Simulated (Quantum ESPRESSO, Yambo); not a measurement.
# Quasiparticle gap of WS2 (multilayer of trigonal-prismatic sheets) in Yambo, part 2 of 3

Aim: the G0W0 gap of WS2 (multilayer of trigonal-prismatic sheets) on PBE, step by step.

Quantum ESPRESSO 7.5 and Yambo 5.3.0; PBE and many-body steps on it, plane waves. Known limits of the many-body steps: not at the basis limit; no spin-orbit coupling.

So far. Step 2 (Ground state): The gap is indirect, with the least direct gap 0.48 eV higher. Step 3 (Bands along the symmetry lines): The gap is 1.396 eV, as in the run before at this level.

## 4. Empty states on the mesh, 9×9×1 mesh, 135 bands

Level of this step: DFT, PBE, plane waves, norm-conserving pseudopotentials (Quantum ESPRESSO).

The sums over transitions need many empty states on a uniform mesh; this step solves for them.

pw.in reads:

```
&control
  calculation = 'nscf'
  prefix = 'x'
  outdir = 'o'
  pseudo_dir = 'pseudo'
/
&system
  ibrav = 0
  nat = 6
  ntyp = 2
  ecutwfc = 62.0
  nbnd = 135
  force_symmorphic = .true.
/
&electrons
  conv_thr = 1e-9
  electron_maxstep = 80
  diago_full_acc = .true.
  diago_thr_init = 5e-6
/
ATOMIC_SPECIES
  W 183.84 W.upf
  S 32.06 S.upf
CELL_PARAMETERS angstrom
  3.1588110141 -0.0000000000 0.0000000000
  -1.5794055070 2.7356105839 0.0000000000
  0.0000000000 0.0000000000 27.0000000000
ATOMIC_POSITIONS crystal
  W 0.3333333333 0.6666666667 0.3863408699
  S 0.6666666667 0.3333333333 0.4446478369
  S 0.6666666667 0.3333333333 0.3279764369
  W 0.6666666667 0.3333333333 0.6136591301
  S 0.3333333333 0.6666666667 0.6720235631
  S 0.3333333333 0.6666666667 0.5553521631
K_POINTS automatic
  9 9 1 0 0 0
```

Command:

```bash
OMP_NUM_THREADS=1 mpirun -n 8 pw.x -nk 4 -in pw.in > pw.out
```

The program printed:

```text
[banner, memory and clock lines left out]
Program PWSCF v.7.5 starts

     Atomic positions and unit cell read from directory:
     o/x.save/

     Message from routine setup:
     using ibrav=0 with symmetry is DISCOURAGED, use correct ibrav instead

     bravais-lattice index     =            0
     lattice parameter (alat)  =       5.9693  a.u.
     unit-cell volume          =    1574.4841 (a.u.)^3
     number of atoms/cell      =            6
     number of atomic types    =            2
     number of electrons       =        52.00
     number of Kohn-Sham states=          135
     kinetic-energy cutoff     =      62.0000  Ry
     charge density cutoff     =     248.0000  Ry
     Exchange-correlation= PBE
                           (   1   4   3   4   0   0   0)

     celldm(1)=   5.969288  celldm(2)=   0.000000  celldm(3)=   0.000000
     celldm(4)=   0.000000  celldm(5)=   0.000000  celldm(6)=   0.000000

     crystal axes: (cart. coord. in units of alat)
               a(1) = (   1.000000  -0.000000   0.000000 )
               a(2) = (  -0.500000   0.866025   0.000000 )
               a(3) = (   0.000000   0.000000   8.547520 )

     reciprocal axes: (cart. coord. in units 2 pi/alat)
               b(1) = (  1.000000  0.577350 -0.000000 )
               b(2) = (  0.000000  1.154701 -0.000000 )
               b(3) = ( -0.000000 -0.000000  0.116993 )
     Pseudo is Norm-conserving + core correction, Zval = 14.0
     Generated using ONCVPSP code by D. R. Hamann
     Using radial grid of 1396 points,  8 beta functions with:
     Pseudo is Norm-conserving + core correction, Zval =  6.0
     Generated using ONCVPSP code by D. R. Hamann
     Using radial grid of 1146 points,  6 beta functions with:
     W                14.00   183.84000     W ( 1.00)
     S                 6.00    32.06000     S ( 1.00)

     12 Sym. Ops., with inversion, found

   Cartesian axes

     site n.     atom                  positions (alat units)
         1        W      tau(   1) = (  -0.0000000   0.5773503   3.3022563  )
         2        S      tau(   2) = (   0.5000000   0.2886751   3.8006362  )
         3        S      tau(   3) = (   0.5000000   0.2886751   2.8033851  )
         4        W      tau(   4) = (   0.5000000   0.2886751   5.2452636  )
         5        S      tau(   5) = (  -0.0000000   0.5773503   5.7441348  )
         6        S      tau(   6) = (  -0.0000000   0.5773503   4.7468837  )

     number of k points=    12
                       cart. coord. in units 2pi/alat
        k(    1) = (   0.0000000   0.0000000   0.0000000), wk =   0.0246914
        k(    2) = (   0.0000000   0.1283001   0.0000000), wk =   0.1481481
        k(    3) = (   0.0000000   0.2566001   0.0000000), wk =   0.1481481
[...]
k(   11) = (   0.2222222   0.5132002   0.0000000), wk =   0.2962963
        k(   12) = (   0.3333333   0.5773503   0.0000000), wk =   0.0493827

     Dense  grid:   103641 G-vectors     FFT dimensions: (  30,  30, 256)

     The potential is recalculated from file :
     o/x.save/charge-density

     Starting wfcs are   36 randomized atomic wfcs +   99 random wfcs

     Band Structure Calculation

     End of band structure calculation

          k = 0.0000 0.0000 0.0000 ( 13069 PWs)   bands (ev):

   -72.0450 -72.0450 -36.2987 -36.2986 -36.1186 -36.1186 -36.1186 -36.1186
   -12.9486 -12.8212 -11.3616 -11.1333  -4.7748  -4.2199  -0.8539  -0.8539
    -0.8459  -0.8459  -0.7681   0.3324   0.3815   0.3815   0.4104   0.4104
[...]
[... 5 further rows ...]
[...]
32.4767  32.4994  32.4994  32.8071  32.9185  33.1811  33.1984

          k = 0.0000 0.1283 0.0000 ( 13031 PWs)   bands (ev):

[...]
[... 5 further rows ...]
[...]
32.8422  32.9362  33.0649  33.2159  33.4266  33.5444  33.5702

          k = 0.0000 0.2566 0.0000 ( 13055 PWs)   bands (ev):

[...]
21.4466  21.8656  22.1385  22.3715  22.7293  23.0651  23.2623  23.5720
     [... 5 further rows ...]
    32.3431  32.7738  32.7948  32.8480  33.0185  33.2379  33.2523  33.3044
    33.4343  33.5787  33.7534  33.8942  33.9602  34.2312  34.3196

          k = 0.0000 0.3849 0.0000 ( 12989 PWs)   bands (ev):

     [... further k-points ...]

     highest occupied, lowest unoccupied level (ev):     2.3605    3.8521

     XML data file, pseudopotentials, collected wavefunctions
```

It took 41 s on 8 MPI ranks of Arm Neoverse V1, shared host; peak memory 1.1 GiB.

Numbers from this step:

```
gap                                                           : 1.492 eV
k of the valence top                                          : 0, 0, 0
k of the conduction bottom                                    : 0.1111, 0.2222, 0
least direct gap                                              : 1.874 eV
k points computed                                             : 12
lowest point of the top converged band, above the valence top : 30.84 eV
```

On this mesh the gap is 1.492 eV. The earlier step found 1.396 eV, so this mesh misses an edge.

## 5. Conversion and set-up

This step: Yambo 5.3.0; conversion and set-up on PBE, plane waves, norm-conserving pseudopotentials.

The states are converted to the many-body program's format and the q mesh is built.

Command:

```bash
(cd o/x.save; p2y > p2y.log; mv SAVE ../..); yambo > setup.log
```

The program printed:

```text
 Yambo, version 5.3.0

 [02] CORE Variables Setup
 =========================

  [02.01] Unit cells
  ==================

  Cell kind             :  HCP
  Atoms in the cell     :  W  S
  number of W  atoms    :  2
  number of S  atoms    :   4

  List of atomic masses
  Mass of W     :  183.8400
  Mass of S     :  32.06000

  List of atomic coordinates    : [cc]
  W1       : -0.23547E-09   3.4464       19.712      order 1
  W2       :   2.98464   1.72318  31.31049  order 4
  S1       :   2.98464   1.72318  22.68709  order 2
  S2       :   2.98464   1.72318  16.73421  order 3
  S3       : -0.23547E-09   3.4464       34.288      order 5
  S4       : -0.23547E-09   3.4464       28.336      order 6

  Alat factors          :   5.96929   5.16955  51.02261 [a.u.]
  Direct lattice volume :   1574.48    [a.u.]
  Direct lattice vectors:  A[ 1 ]  A[ 2 ]  A[ 3 ]
   A[ 1 ]:  1.000000 -0.000000  0.000000  [iru]
   5.969288 -0.000000  0.000000  [cc]
   A[ 2 ]: -0.500000  1.000000  0.000000  [iru]
  -2.984644  5.169555  0.000000  [cc]
   A[ 3 ]:  0.000000  0.000000  1.000000  [iru]
    0.00000   0.00000  51.02261  [cc]

  Recip. lattice volume :  0.157544 [a.u.]
  Recip. lattice vectors:  B[ 1 ]  B[ 2 ]  B[ 3 ]
   B[ 1 ]:  1.000000  0.500000  0.000000  [iku]
   1.052585  0.607710 -0.000000  [cc]
   B[ 2 ]:  0.000000  1.000000  0.000000  [iku]
   0.000000  1.215421 -0.000000  [cc]
   B[ 3 ]:  0.000000  0.000000  1.000000  [iku]
  -0.000000 -0.000000  0.123145  [cc]

  [02.02] Symmetries
  ==================

  Inversion symmetry    : yes
  Spatial inversion     : yes
  Inversion index       :   7
  K-space Time-reversal : no
  Magnetic symmetries   : no
  Group table correct   : yes
  Symmetries units      :  [cc]

   [S  1]:   1.0000       0.0000       0.0000     -0.24154E-17   1.0000       0.0000       0.0000       0.0000       1.0000
   [S  2]:   1.0000       0.0000       0.0000     -0.36555E-10  -1.0000       0.0000       0.0000       0.0000      -1.0000
   [S  3]: -0.500000  0.866025  0.000000 -0.866025 -0.500000  0.000000  0.000000  0.000000  1.000000
[...]
[S 11]:  0.500000  0.866025  0.000000  0.866025 -0.500000  0.000000  0.000000  0.000000  1.000000
   [S 12]:  0.500000 -0.866025  0.000000 -0.866025 -0.500000  0.000000  0.000000  0.000000  1.000000

  [02.03] Reciprocal space
  ========================

  nG shells         :   5118
  nG charge         :  103641
  nG WFs            :  16563
  nC WFs            :  13069
  G-vecs. in first 80 shells:  [ Number ]
    1   3   5   7   9  11  13  15  17
    19   25   37   39   51   63   75   77   89
   101  103  115  127  129  141  143  155  167
[...]
617   629   641   653   665   667   679   691
  ...
  Shell energy in first 80 shells:  [ mHa ]
[...]
3075.81      3133.34      3144.06      3195.31      3227.46      3307.73      3326.03      3343.82      3439.77
[...]
WF components:  13031
  K [ 3]         [rlu]:  0.000000  0.222222  0.000000
         WF components:  13055
[...]
K [ 8]         [rlu]:  0.111111  0.333333  0.000000
[...]
K [ 9]         [rlu]:  0.111111  0.444444  0.000000
[...]
K [10]         [rlu]:  0.222222  0.222222  0.000000
[...]
K [11]         [rlu]:  0.222222  0.333333  0.000000
         WF components:  12937
  K [12]         [rlu]:  0.333333  0.333333  0.000000
         WF components:  12888

  [02.05] Energies & Occupations
  ==============================

  [X] === General ===
  [X] Electronic Temperature                        :  0.000000  0.000000 [eV K]
  [X] Bosonic    Temperature                        :  0.000000  0.000000 [eV K]
  [X] Finite Temperature mode                       : no
  [X] El. density                                   :  0.22288E+24 [cm-3]
  [X] Fermi Level                                   :  2.360527 [eV]

  [X] === Gaps and Widths ===
  [X] Conduction Band Min                           :  1.491594 [eV]
  [X] Valence Band Max                              :  0.000000 [eV]
  [X] Filled Bands                                  :  26
  [X] Empty Bands                                   :   27  135
  [X] Direct Gap                                    :  1.874238 [eV]
  [X] Direct Gap localized at k                     :  12
  [X] Indirect Gap                                  :  1.491594 [eV]
  [X] Indirect Gap between kpts                     :   1   7
  [X] Last valence band width                       :  1.549294 [eV]
  [X] 1st conduction band width                     :  1.036609 [eV]

  E @ K [ 1]:  [eV]
  -74.40554 -74.40554 -38.65920 -38.65916 -38.47910 -38.47910 -38.47908 -38.47908
[...]
occ @ K [ 1]
[...]
E @ K [ 2]:  [eV]
[...]
occ @ K [ 2]
[...]
E @ K [ 3]:  [eV]
[...]
occ @ K [ 3]
[...]
E @ K [ 8]:  [eV]
[...]
occ @ K [ 8]
[...]
E @ K [ 9]:  [eV]
[...]
occ @ K [ 9]
[...]
E @ K [10]:  [eV]
[...]
occ @ K [10]
[...]
E @ K [11]:  [eV]
[...]
occ @ K [11]
[...]
E @ K [12]:  [eV]
[...]
occ @ K [12]
[...]
0.000000  0.000000  0.000000  0.000000  0.000000  0.000000  0.000000  0.000000
   0.000000  0.000000  0.000000  0.000000  0.000000  0.000000  0.000000  0.000000

 [03] Transferred momenta grid and indexing
 ==========================================

 IBZ Q-points                                      :  12
 BZ  Q-points                                      :   81

 K/Q-points units:
 rlu = crystal or reduced units; cc = cartesian coordinates; iku = interal k-units

 Q [ 1]         [rlu]:  0.000000  0.000000  0.000000
 Q [ 2]         [rlu]: -0.30989E-18  0.11111       0.0000
 Q [ 3]         [rlu]: -0.61978E-18  0.22222       0.0000
[...]
Q [ 8]         [rlu]:  0.111111  0.333333  0.000000
 Q [ 9]         [rlu]:  0.111111  0.444444  0.000000
 Q [10]         [rlu]:  0.222222  0.222222  0.000000
 Q [11]         [rlu]:  0.222222  0.333333  0.000000
 Q [12]         [rlu]:  0.333333  0.333333  0.000000

  [03.01] X indexes
  =================

   [03.01.01] Sigma indexes
   ========================

 [06] Game Over & Game summary
```

Hardware: 1 MPI rank.

(Part 2 of 3 ends here.)

[Paths, hosts, dates, memory and timing lines, banners, echoed tables and standing remarks are left out of the program output.]

[Logs are printed without paths, hosts, clocks, repeated set-up lines and the standing remarks that a program may print on its own settings, such as how far it seeks lower states.]

[Runs of the session that timed out or met a known fault of the program may be left out.]

[Hosts, paths, dates, database ids (printed as entryN), source tags and the programs' standing remarks are cut or masked in the printed files.]
